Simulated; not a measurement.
# InS/InS (GaSe type multilayer): the gap up the ladder of methods

What gap does each level of theory give for InS/InS (GaSe type multilayer), and in what time?

Program: an electronic-structure code. Level of theory: density functionals, hybrids and G0W0, plane waves, PAW. Results are calculated unless marked as measured.

Report form: the programs' logs are mostly left out.

### Step 1. The starting structure

The cell holds 8 atoms: 4 In and 4 S. Cell: a = 3.879 Å, b = 3.879 Å, c = 49.800 Å, α = 90.0°, β = 90.0°, γ = 120.0°. Regions: layer 1 (InS), 4 atoms (2 In and 2 S); layer 2 (InS), 4 atoms (2 In and 2 S). Vacuum lies along c.

The structure was relaxed with PBE-D3(BJ). At the settings of the band run the largest force is still 0.07 eV/Å. The runs that relaxed it are not among those shown. The Coulomb interaction is cut off across the vacuum.

The logs state that the PAW files were generated under PBE.

### Step 2. PBE on the 6×6×1 mesh

Levels along a band path and on the mesh show where this functional puts the band edges.

This step: DFT, PBE, plane waves, PAW; PAW set soft_1.

input.yaml

```yaml
crystal:
  lattice:
    - [3.8785690487, 0.0, 0.0]
    - [-1.9392845244, 3.3589393265, 0.0]
    - [0.0, 0.0, 49.8]
  atoms:
    - { symbol: In, position: [0.3333333333, 0.6666666667, 0.4467354628] }
    - { symbol: In, position: [0.3333333333, 0.6666666667, 0.390549983] }
    - { symbol: S, position: [0.6666666667, 0.3333333333, 0.470502757] }
    - { symbol: S, position: [0.6666666667, 0.3333333333, 0.3666339548] }
    - { symbol: In, position: [0.6666666667, 0.3333333333, 0.609450017] }
    - { symbol: In, position: [0.6666666667, 0.3333333333, 0.5532645372] }
    - { symbol: S, position: [0.3333333333, 0.6666666667, 0.6333660452] }
    - { symbol: S, position: [0.3333333333, 0.6666666667, 0.529497243] }
  periodic: [true, true, false]
kpoints:
  mp_grid: { grid: [6, 6, 1] }
  band_path:
    path:
      - [0, 0, 0]
      - [0.5, 0, 0]
      - [0.3333333333333, 0.3333333333333, 0]
      - [0, 0, 0]
    npoints: 10
hamiltonian:
  xc: pbe
  pseudopotentials: { kind: paw, paw: { folder: soft_1 } }
scf:
  occupations: { method: fermi_dirac, width: 0.02 }
  n_extra_bands: 6
output:
  eigenvalues: true
  forces: true
  stress: true
  write_density: true
  write_potential: true
  elf: true
  volumetric_format: npy
```

Started as:

```sh
dft run input.yaml --threads 8 --pin off --max-ram 17510MiB --backend cpu --events-out ev --progress --plain --runs-dir out
```

Wall time 6.4 s (8 threads of Arm Neoverse V2, shared host); peak memory 1.5 GiB; 45 s of CPU time.

This step gave:

* filled bands: 38
* gap: 1.384 eV
* valence top at: k = (0.100, 0.000, 0.000)
* conduction bottom at: Γ
* least direct gap: 1.420 eV
* cell height: 49.80 Å
* thickness between outer atoms: 13.28 Å
* ionisation potential (top face): 6.117 eV
* electron affinity (top face): 4.733 eV

Over mesh and path the gap is 1.384 eV, from k = (0.100, 0.000, 0.000) to k = Γ. The least direct gap found is 1.420 eV, at k = Γ. On the 6×6×1 mesh alone the same run gives 1.420 eV, so that mesh misses an edge of PBE: 1.420 − 1.384 = +0.036 eV.

### Step 3. PBE+SOC on the 6×6×1 mesh

This run has two-component orbitals with spin-orbit coupling.

This step: DFT, PBE with spin-orbit coupling, plane waves, PAW; PAW set soft_1.

input.yaml: that of step 2 with these lines changed.

```diff
@@ -19,13 +19,16 @@
     path:
-      - [0, 0, 0]
-      - [0.5, 0, 0]
-      - [0.3333333333333, 0.3333333333333, 0]
-      - [0, 0, 0]
-    npoints: 10
+      - [0.0, 0.0, 0.0]
+      - [0.5, 0.0, 0.0]
+      - [0.3333333333, 0.3333333333, 0.0]
+      - [0.1, 0.0, 0.0]
+    npoints: 1
 hamiltonian:
   xc: pbe
-  pseudopotentials: { kind: paw, paw: { folder: soft_1 } }
+  pseudopotentials: { kind: paw_fr, paw: { folder: soft_1 } }
 scf:
-  occupations: { method: fermi_dirac, width: 0.02 }
-  n_extra_bands: 6
+  occupations: { method: fixed }
+  n_extra_bands: 12
+magnetization:
+  noncollinear: true
+  spin_orbit: true
 output:
```

It took 29 s on 8 threads; peak memory 4.5 GiB; 3.7 min of CPU time.

Numbers from this step:

```
gap                             : 1.385 eV
valence top at                  : k = (0.100, 0.000, 0.000)
conduction bottom at            : Γ
least direct gap                : 1.419 eV
cell height                     : 49.80 Å
thickness between outer atoms   : 13.28 Å
ionisation potential (top face) : 6.114 eV
electron affinity (top face)    : 4.729 eV
```

Over mesh and listed points the gap is 1.385 eV, from k = (0.100, 0.000, 0.000) to k = Γ. The least direct gap found is 1.419 eV, at k = Γ. On the 6×6×1 mesh alone the same run gives 1.419 eV, so that mesh misses an edge of PBE+SOC: 1.419 − 1.385 = +0.034 eV. PBE+SOC against PBE: 1.385 − 1.384 = +0.001 eV, with the same mesh, set of files (read in its fully relativistic form for the spin-orbit run) and cutoff, and both edges at the same k points. The spin-orbit run sees mesh and listed points alone, so its gap is an upper bound: the coupling can move an edge off these points, and the change over the zone, its sign included where it is small, is not known.

### Step 4. HSE06 on the 3×3×1 mesh

HSE06 mixes in a quarter of exact exchange at short range.

This step: DFT, HSE06, plane waves, PAW; PAW set soft_1.

input.yaml: that of step 3 with these lines changed.

```diff
@@ -16,3 +16,3 @@
 kpoints:
-  mp_grid: { grid: [6, 6, 1] }
+  mp_grid: { grid: [3, 3, 1] }
   band_path:
@@ -25,14 +25,9 @@
 hamiltonian:
-  xc: pbe
-  pseudopotentials: { kind: paw_fr, paw: { folder: soft_1 } }
+  xc: hse06
+  pseudopotentials: { kind: paw, paw: { folder: soft_1 } }
 scf:
   occupations: { method: fixed }
-  n_extra_bands: 12
-magnetization:
-  noncollinear: true
-  spin_orbit: true
+  n_extra_bands: 6
 output:
   eigenvalues: true
-  forces: true
-  stress: true
   write_density: true
```

Run time: 60 s. Hardware: 8 threads; peak memory 6.1 GiB; 6.9 min of CPU time.

Numbers from this step:

* gap: 2.210 eV
* valence top at: k = (0.100, 0.000, 0.000)
* conduction bottom at: Γ
* least direct gap: 2.225 eV
* ionisation potential (top face): 6.610 eV
* electron affinity (top face): 4.400 eV
* exact-exchange fraction: 0.25

Over mesh and listed points the gap is 2.210 eV, from k = (0.100, 0.000, 0.000) to k = Γ. The least direct gap found is 2.225 eV, at k = Γ. On the 3×3×1 mesh alone the same run gives 2.225 eV, so that mesh misses an edge of HSE06: 2.225 − 2.210 = +0.015 eV. HSE06 against PBE: 2.210 − 1.384 = +0.826 eV. The runs also differ in mesh (6×6×1 and 3×3×1), so how much of this comes from the functional alone is not known. The program's warnings for this run: xc potential rough in thin density.

### Step 5. G0W0@PBE, 6×6×1 mesh, 520 empty bands, screening to 50 eV, PAW set soft_1 files

G0W0 replaces the xc potential by a self-energy built once from the orbitals of the start. Levels are corrected in the window of bands that the input names, at points of the mesh.

This step: G0W0 on PBE, plane waves, PAW; PAW set soft_1.

input.yaml: that of step 4 with these lines changed.

```diff
@@ -16,12 +16,5 @@
 kpoints:
-  mp_grid: { grid: [3, 3, 1] }
-  band_path:
-    path:
-      - [0.0, 0.0, 0.0]
-      - [0.5, 0.0, 0.0]
-      - [0.3333333333, 0.3333333333, 0.0]
-      - [0.1, 0.0, 0.0]
-    npoints: 1
+  mp_grid: { grid: [6, 6, 1] }
 hamiltonian:
-  xc: hse06
+  xc: pbe
   pseudopotentials: { kind: paw, paw: { folder: soft_1 } }
@@ -29,8 +22,8 @@
   occupations: { method: fixed }
-  n_extra_bands: 6
-output:
-  eigenvalues: true
-  write_density: true
-  write_potential: true
-  elf: true
-  volumetric_format: npy
+  convergence: { dr2_threshold: 1.0e-10 }
+gw:
+  n_empty_bands: 520
+  ecut_chi: 50.0
+  qp_bands: [v2, c2]
+  qp_kpoints: band_edges
+  screening: { model: contour_deformation }
```

It took 3.1 min on 8 threads; peak memory 8.9 GiB.

Numbers from this step:

* bands summed: 558
* plane waves in the screening matrix: 501
* G0W0 gap over the corrected points: 2.377 eV
* k of the valence top: 0, 0, 0
* k of the conduction bottom: 0, 0, 0
* starting gap on the mesh: 1.420 eV
* Z at the valence top: 0.7516
* Z at the conduction bottom: 0.7814
* least direct G0W0 gap over the corrected points: 2.377 eV

Over 6 of 7 irreducible mesh points the G0W0 gap is 2.377 eV, direct, at k = Γ. The PBE gap of this run on the mesh is 1.420 eV. The two states that bound the G0W0 gap lie that far apart at the start, so the correction of the gap is 2.377 − 1.420 = +0.957 eV.

### Step 6. The ladder

Each gap is the least one over the points named; times are wall times on shared hosts, not benchmarks. A G0W0 time includes the run's own self-consistent start. Runs with listed points see these and the mesh alone, so an edge that moves elsewhere is missed. Rows marked * are further runs, not shown as steps, whose inputs differ from the G0W0 step on the same start in the columns given; solver thresholds can differ too.

```tsv
level	mesh	files, cutoff	bands summed, screening	points	gap (eV)	valence top	conduction bottom	least direct gap (eV)	time
PBE	6×6×1	soft_1 PAW, 420 eV	-	mesh and path	1.384	(0.100, 0.000, 0.000)	Γ	1.420	6.4 s
PBE+SOC	6×6×1	soft_1 PAW, 420 eV	-	mesh and listed points	1.385	(0.100, 0.000, 0.000)	Γ	1.419	29 s
HSE06	3×3×1	soft_1 PAW, 420 eV	-	mesh and listed points	2.210	(0.100, 0.000, 0.000)	Γ	2.225	60 s
G0W0@PBE*	6×6×1	soft_1 PAW, 420 eV	256, 28 eV	6 of 7 irreducible mesh points	2.386	Γ	Γ	2.386	58 s
G0W0@PBE	6×6×1	soft_1 PAW, 420 eV	558, 50 eV	6 of 7 irreducible mesh points	2.377	Γ	Γ	2.377	3.1 min
```

### Step 7. What came out

* PBE, over mesh and path: 1.384 eV
* PBE+SOC, over mesh and listed points: 1.385 eV
* HSE06, over mesh and listed points: 2.210 eV
* G0W0@PBE (558 bands, 6×6×1), over 6 of 7 irreducible mesh points: 2.377 eV
* known limits: finite bands, screening cutoff and k mesh; no spin-orbit coupling in G0W0; d shells not analysed; screening cutoff under 40 eV in some runs

What this shows: The rows run from 1.384 eV (PBE) to 2.386 eV (G0W0@PBE (256 bands, 6×6×1)). They differ in mesh, bands and screening cutoff of G0W0 and the points over which the gap was sought as well as in level, so only pairs that share these are like for like. PBE+SOC against PBE: 1.385 − 1.384 = +0.001 eV, with the same mesh, set of files (read in its fully relativistic form for the spin-orbit run) and cutoff, and both edges at the same k points. The spin-orbit run sees mesh and listed points alone, so its gap is an upper bound: the coupling can move an edge off these points, and the change over the zone, its sign included where it is small, is not known. G0W0@PBE (558 bands, 6×6×1) moves the gap of its own start on the mesh by 2.377 − 1.420 = +0.957 eV, between the same two levels. Over mesh and path, PBE puts the valence top at k = (0.100, 0.000, 0.000), where no G0W0 correction was computed. The G0W0 gap over the whole zone is therefore not known from this run; at its settings it can only be equal to or under the 2.377 eV found, and no correction is carried over from another point. For the start itself the gap is 1.384 eV over mesh and path and 1.420 eV on the mesh of the G0W0 run. What spin-orbit coupling does to the G0W0 levels was not computed, so no sum with the G0W0 gap is formed. For G0W0@PBE: from 256 bands and 28 eV to 558 bands and 50 eV the gap moves by 2.377 − 2.386 = −0.009 eV; bands and screening cutoff rise together, so their parts are not told apart. Two runs can't test a law of convergence, so the limit is not known. The G0W0 runs are scalar-relativistic. One-shot GW is known to converge slowly in bands for compounds with shallow d shells. The cell holds In; the filling of the d shell and its place against the gap were not analysed here. No pair of G0W0 runs that differ in the mesh alone is shown (6×6×1 is a supercell whose nearest images lie 23 Å apart), so the error from the mesh is not known here. G0W0 is shown with one set of atomic data (soft_1 PAW), so the error from the files is not known here. A screening cutoff under 40 eV is crude: G0W0@PBE with 256 bands at 28 eV.

[Paths, hosts, dates, memory and timing lines, banners, echoed tables and standing remarks are left out of the program output.]

[Logs are printed without paths, hosts, clocks, repeated set-up lines and the standing remarks that a program may print on its own settings, such as how far it seeks lower states.]

[Runs of the session that timed out or met a known fault of the program may be left out.]

[Cells called generated may have been cut or substituted from an entry of the Crystallography Open Database or the Materials Project.]

[Hosts, paths, dates, database ids (printed as entryN), source tags and the programs' standing remarks are cut or masked in the printed files.]
